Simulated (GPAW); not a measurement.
# 1T-MnS2 monolayer in an electric field

Aim: the dipole that a field along the normal induces in 1T-MnS2 monolayer.

Main program and level: GPAW 26.7.0; GPAW, PAW setups; layer in a repeated cell with vacuum, relaxation of atoms and in-plane cell, in the first sound run; inputs show where later runs differ.

## (1) The starting structure

The cell holds 3 atoms: 2 S and 1 Mn. Its edges and angles: a = 3.326 Å, b = 3.326 Å, c = 20.608 Å, α = 90.0°, β = 90.0°, γ = 120.0°. Vacuum lies along c.

## (2) Relaxation

The atoms are relaxed first, since the surface dipole, and with it the work function, follows the positions of the outer layers.

The input, run.py:

```python
import json
import numpy as np
from ase import Atoms
from ase.filters import FrechetCellFilter
from ase.optimize import BFGS
from gpaw import GPAW, PW

slab = Atoms(
    ['S', 'Mn', 'S'],
    positions=[
        [1.66293, 0.96009, 9.00000],
        [0.00000, 0.00000, 10.30382],
        [-0.00000, 1.92018, 11.60764]],
    cell=[[3.32585, 0.0, 0.0], [-1.66293, 2.88027, 0.0], [0.0, 0.0, 20.6076]],
    pbc=[True, True, True],
    magmoms=[0.0, 4.0, 0.0])

slab.calc = GPAW(mode=PW(600), xc='PBE', kpts={'size': (12, 12, 1), 'gamma': True},
                 occupations={'name': 'fermi-dirac', 'width': 0.05}, nbands='160%',
                 convergence={'density': 1e-05}, maxiter=200,
                 symmetry={'tolerance': 1e-3}, txt='slab.txt')
result = {}
# The in-plane cell is free; stress needs a cell that repeats along all three vectors
path = []
opt = BFGS(FrechetCellFilter(slab, mask=[1, 1, 0, 0, 0, 1]), maxstep=0.2)
opt.attach(lambda: path.append((slab.get_potential_energy(), slab.positions.tolist(), slab.get_forces().tolist())))
result['relaxed'] = bool(opt.run(fmax=0.02, steps=45))
result['path'] = path
result['cell'] = slab.cell.tolist()
print('in-plane lattice', slab.cell.cellpar().round(4)[[0, 1, 5]])
energy = slab.get_potential_energy()
fermi = slab.calc.get_fermi_level()
v = slab.calc.get_electrostatic_potential().mean((0, 1)) - fermi
n = slab.calc.get_pseudo_density().mean((0, 1))
L = slab.cell[2, 2]
z = np.arange(len(v)) * L / len(v)
low, high = slab.positions[:, 2].min(), slab.positions[:, 2].max()
below, above = np.interp([low - 6.8, high + 6.8], z, v)
slopes = [np.interp(x, z, np.gradient(v, z)) for x in (low - 6.8, high + 6.8)]
eps = np.array([[slab.calc.get_eigenvalues(k, s) for k in range(len(slab.calc.get_ibz_k_points()))]
                for s in range(slab.calc.get_number_of_spins())]) - fermi
top, bottom = eps[eps < 0].max(), eps[eps > 0].min()
dipole = slab.get_dipole_moment()[2]
print(f'energy {energy:.4f} eV, Fermi level {fermi:.4f} eV, dipole {dipole:.5f} e A')
print(f'potential 6.8 A off the faces, from the Fermi level: lower {below:.4f} eV, upper {above:.4f} eV')
print(f'slope of the potential there: lower {slopes[0]:.5f}, upper {slopes[1]:.5f} eV/A')
print(f'nearest levels on the mesh: {top:.4f} and {bottom:.4f} eV')
print('magnetic moment', round(slab.get_magnetic_moment(), 3))
result.update(energy=energy, fermi=fermi, dipole=dipole, below=below, above=above, slopes=slopes, edges=[top, bottom],
              z=z.tolist(), v=v.tolist(), n=n.tolist(), positions=slab.positions.tolist(),
              forces=slab.get_forces(apply_constraint=False).tolist(), moments=slab.get_magnetic_moments().tolist())
json.dump(result, open('result.json', 'w'))
```

On the command line:

```console
> OMP_NUM_THREADS=1 OPENBLAS_NUM_THREADS=1 python run.py
```

The program printed:

```text
Step          Energy          fmax
BFGS:    0      -19.567625        0.341690
BFGS:    1      -19.572426        0.257676
BFGS:    2      -19.579305        0.017776
in-plane lattice [  3.3438   3.3438 120.0001]
energy -19.5764 eV, Fermi level -2.6271 eV, dipole 0.00033 e A
potential 6.8 A off the faces, from the Fermi level: lower 5.7332 eV, upper 5.7318 eV
slope of the potential there: lower 0.00033, upper 0.00030 eV/A
nearest levels on the mesh: -0.0009 and 0.0025 eV
magnetic moment 2.957
```

Run time: 3.2 min. Hardware: 1 thread of Intel Xeon Platinum 8488C (Sapphire Rapids), shared host; peak memory 0.5 GiB.

This step gave:

```yaml
dipole_along_the_normal: 3.31e-4 e·Å
levels_nearest_the_fermi_level_on_the_mesh: -8.59e-4, 0.002546 eV from the Fermi level
site_moments: -0.02033, 2.851, -0.02033 μB
sum_of_the_site_moments: 2.811 μB
```

Electrostatic potential energy of an electron (without an applied field's), less the Fermi level, planar mean against z:

```
z (Å)  electrostatic potential energy of an electron (without an applied field's), less the Fermi level, planar mean (eV)
    0                                                                                                                5.73
    1                                                                                                                5.73
    2                                                                                                                5.73
    3                                                                                                                5.73
    4                                                                                                                5.73
    5                                                                                                                5.73
    6                                                                                                                5.73
    7                                                                                                                5.64
    8                                                                                                                3.57
    9                                                                                                               -16.7
   10                                                                                                               -9.06
   11                                                                                                               -6.09
   12                                                                                                               -7.08
   13                                                                                                                5.10
   14                                                                                                                5.70
   15                                                                                                                5.73
   16                                                                                                                5.73
   17                                                                                                                5.73
   18                                                                                                                5.73
   19                                                                                                                5.73
   20                                                                                                                5.73
```

Table of pseudo valence density, planar mean by z:

```
z (Å)  pseudo valence density, planar mean (e/Å³)
  5.5                                      5.2e-5
  6.0                                      2.3e-4
  6.5                                     0.00108
  7.0                                     0.00514
  7.5                                      0.0253
  8.0                                       0.116
  8.5                                       0.333
  9.0                                       0.380
  9.5                                       0.488
 10.0                                        1.19
 10.5                                        1.54
 11.0                                       0.504
 11.5                                       0.409
 12.0                                       0.369
 12.5                                       0.155
 13.0                                      0.0356
 13.5                                     0.00731
 14.0                                     0.00153
 14.5                                      3.3e-4
 15.0                                      7.4e-5
```

Site moment by atom:

```
atom  site moment (μB)
  S1             -0.02
 Mn2              2.85
  S3             -0.02
```

The relaxation lowered the energy of the cell by 0.0120 eV (energies extrapolated to zero smearing; the optimiser's log prints free energies). The largest force left on a free atom is 0.0014 eV/Å.

## (3) The slab's potential

With the geometry fixed, the planar mean of the potential gives the vacuum level on each side.

This step: GPAW, PAW setups; slab in vacuum (GPAW 26.7.0).

run.py, as its differences from that of step 2:

```diff
@@ -3,4 +3,2 @@
 from ase import Atoms
-from ase.filters import FrechetCellFilter
-from ase.optimize import BFGS
 from gpaw import GPAW, PW
@@ -10,22 +8,15 @@
     positions=[
-        [1.66293, 0.96009, 9.00000],
-        [0.00000, 0.00000, 10.30382],
-        [-0.00000, 1.92018, 11.60764]],
-    cell=[[3.32585, 0.0, 0.0], [-1.66293, 2.88027, 0.0], [0.0, 0.0, 20.6076]],
-    pbc=[True, True, True],
+        [1.67188, 0.96526, 9.00000],
+        [-0.00000, 0.00000, 10.32404],
+        [0.00000, 1.93052, 11.64808]],
+    cell=[[3.34375, 0.0, 0.0], [-1.67188, 2.89577, 0.0], [0.0, 0.0, 20.6481]],
+    pbc=[True, True, False],
     magmoms=[0.0, 4.0, 0.0])
 
-slab.calc = GPAW(mode=PW(600), xc='PBE', kpts={'size': (12, 12, 1), 'gamma': True},
+slab.calc = GPAW(mode=PW(400), xc='PBE', kpts={'size': (12, 12, 1), 'gamma': True},
                  occupations={'name': 'fermi-dirac', 'width': 0.05}, nbands='160%',
                  convergence={'density': 1e-05}, maxiter=200,
+                 poissonsolver={'dipolelayer': 'xy'},
                  symmetry={'tolerance': 1e-3}, txt='slab.txt')
 result = {}
-# The in-plane cell is free; stress needs a cell that repeats along all three vectors
-path = []
-opt = BFGS(FrechetCellFilter(slab, mask=[1, 1, 0, 0, 0, 1]), maxstep=0.2)
-opt.attach(lambda: path.append((slab.get_potential_energy(), slab.positions.tolist(), slab.get_forces().tolist())))
-result['relaxed'] = bool(opt.run(fmax=0.02, steps=45))
-result['path'] = path
-result['cell'] = slab.cell.tolist()
-print('in-plane lattice', slab.cell.cellpar().round(4)[[0, 1, 5]])
 energy = slab.get_potential_energy()
```

The program printed:

```text
energy -19.5421 eV, Fermi level -2.6346 eV, dipole -0.00018 e A
potential 6.8 A off the faces, from the Fermi level: lower 5.7328 eV, upper 5.7360 eV
slope of the potential there: lower 0.00001, upper -0.00001 eV/A
nearest levels on the mesh: -0.0013 and 0.0023 eV
magnetic moment 2.957
```

Run time: 43 s. Hardware: 1 thread; peak memory 0.26 GiB.

Numbers from this step:

```
dipole along the normal                    : -1.82e-4 e·Å
levels nearest the Fermi level on the mesh : -0.001293, 0.002318 eV from the Fermi level
upper work function                        : 5.736 eV
lower work function                        : 5.733 eV
site moments                               : -0.02040, 2.851, -0.02040 μB
sum of the site moments                    : 2.810 μB
```

The electrostatic potential energy of an electron (without an applied field's), less the Fermi level, planar mean by z:

z (Å), electrostatic potential energy of an electron (without an applied field's), less the Fermi level, planar mean (eV) and a bar from the least value:
```
      0.0        5.7 ##############################
      0.5        5.7 ##############################
      1.0        5.7 ##############################
      1.5        5.7 ##############################
      2.0        5.7 ##############################
      2.5        5.7 ##############################
      3.0        5.7 ##############################
      3.5        5.7 ##############################
      4.0        5.7 ##############################
      4.5        5.7 ##############################
      5.0        5.7 ##############################
      5.5        5.7 ##############################
      6.0        5.7 ##############################
      6.5        5.7 ##############################
      7.0        5.6 ##############################
      7.5        5.3 #############################
      8.0        3.7 ###########################
      8.5       -3.4 ##################
      9.0      -16.6 
      9.5       -7.3 #############
     10.0       -8.8 ##########
     10.5      -10.6 ########
     11.0       -6.1 ##############
     11.5      -15.2 ##
     12.0       -7.8 ############
     12.5        2.5 ##########################
     13.0        5.1 #############################
     13.5        5.6 ##############################
     14.0        5.7 ##############################
     14.5        5.7 ##############################
     15.0        5.7 ##############################
     15.5        5.7 ##############################
     16.0        5.7 ##############################
     16.5        5.7 ##############################
     17.0        5.7 ##############################
     17.5        5.7 ##############################
     18.0        5.7 ##############################
     18.5        5.7 ##############################
     19.0        5.7 ##############################
     19.5        5.7 ##############################
     20.0        5.7 ##############################
     20.5        5.7 ##############################
```

Table of pseudo valence density, planar mean by z:

```
z (Å)  pseudo valence density, planar mean (e/Å³)
    5                                      1.2e-5
    6                                      2.2e-4
    7                                     0.00498
    8                                       0.110
    9                                       0.374
   10                                        1.15
   11                                       0.519
   12                                       0.368
   13                                      0.0388
   14                                     0.00160
   15                                      7.9e-5
```

The potential is flat to 9.4e-6 eV/Å where it is read, so the vacuum is wide enough.

## (4) In a field

A uniform field along the normal polarises the slab; the atoms stay fixed, so this is the electronic response alone.

run.py, as its differences from that of step 3:

```diff
@@ -4,2 +4,3 @@
 from gpaw import GPAW, PW
+from gpaw.external import ConstantElectricField
 
@@ -19,2 +20,3 @@
                  poissonsolver={'dipolelayer': 'xy'},
+                 external=ConstantElectricField(-0.2, [0, 0, 1]),
                  symmetry={'tolerance': 1e-3}, txt='slab.txt')
```

The program printed:

```text
energy -19.5464 eV, Fermi level -2.6362 eV, dipole -0.05028 e A
potential 6.8 A off the faces, from the Fermi level: lower 5.2668 eV, upper 6.2065 eV
slope of the potential there: lower 0.00001, upper -0.00001 eV/A
nearest levels on the mesh: -0.0014 and 0.0021 eV
magnetic moment 2.957
```

Run time: 2.9 min. Hardware: 1 thread; peak memory 0.47 GiB.

Numbers from this step:

- dipole along the normal: -0.05028 e·Å
- levels nearest the Fermi level on the mesh: -0.001441, 0.002140 eV from the Fermi level
- site moments: -0.02153, 2.851, -0.01935 μB
- potential below the slab, the applied field's own ramp left out: 5.267 eV from the Fermi level
- potential above the slab, the applied field's own ramp left out: 6.207 eV from the Fermi level

Table of electrostatic potential energy of an electron (without an applied field's), less the Fermi level, planar mean by z:

```
z (Å)  electrostatic potential energy of an electron (without an applied field's), less the Fermi level, planar mean (eV)
    0                                                                                                                5.74
    1                                                                                                                5.27
    2                                                                                                                5.27
    3                                                                                                                5.27
    4                                                                                                                5.27
    5                                                                                                                5.27
    6                                                                                                                5.26
    7                                                                                                                5.18
    8                                                                                                                3.27
    9                                                                                                               -16.8
   10                                                                                                               -8.85
   11                                                                                                               -5.96
   12                                                                                                               -7.43
   13                                                                                                                5.50
   14                                                                                                                6.17
   15                                                                                                                6.20
   16                                                                                                                6.21
   17                                                                                                                6.21
   18                                                                                                                6.21
   19                                                                                                                6.21
   20                                                                                                                6.21
```

The dipole is now -0.0503 e Å, against -1.8e-4 in the run without a field.

[end of part 1 of 3]

[Logs are printed without paths, hosts, clocks, repeated set-up lines and the standing remarks that a program may print on its own settings, such as how far it seeks lower states.]

[Hosts, paths, dates, database ids (printed as entryN), source tags and the programs' standing remarks are cut or masked in the printed files.]
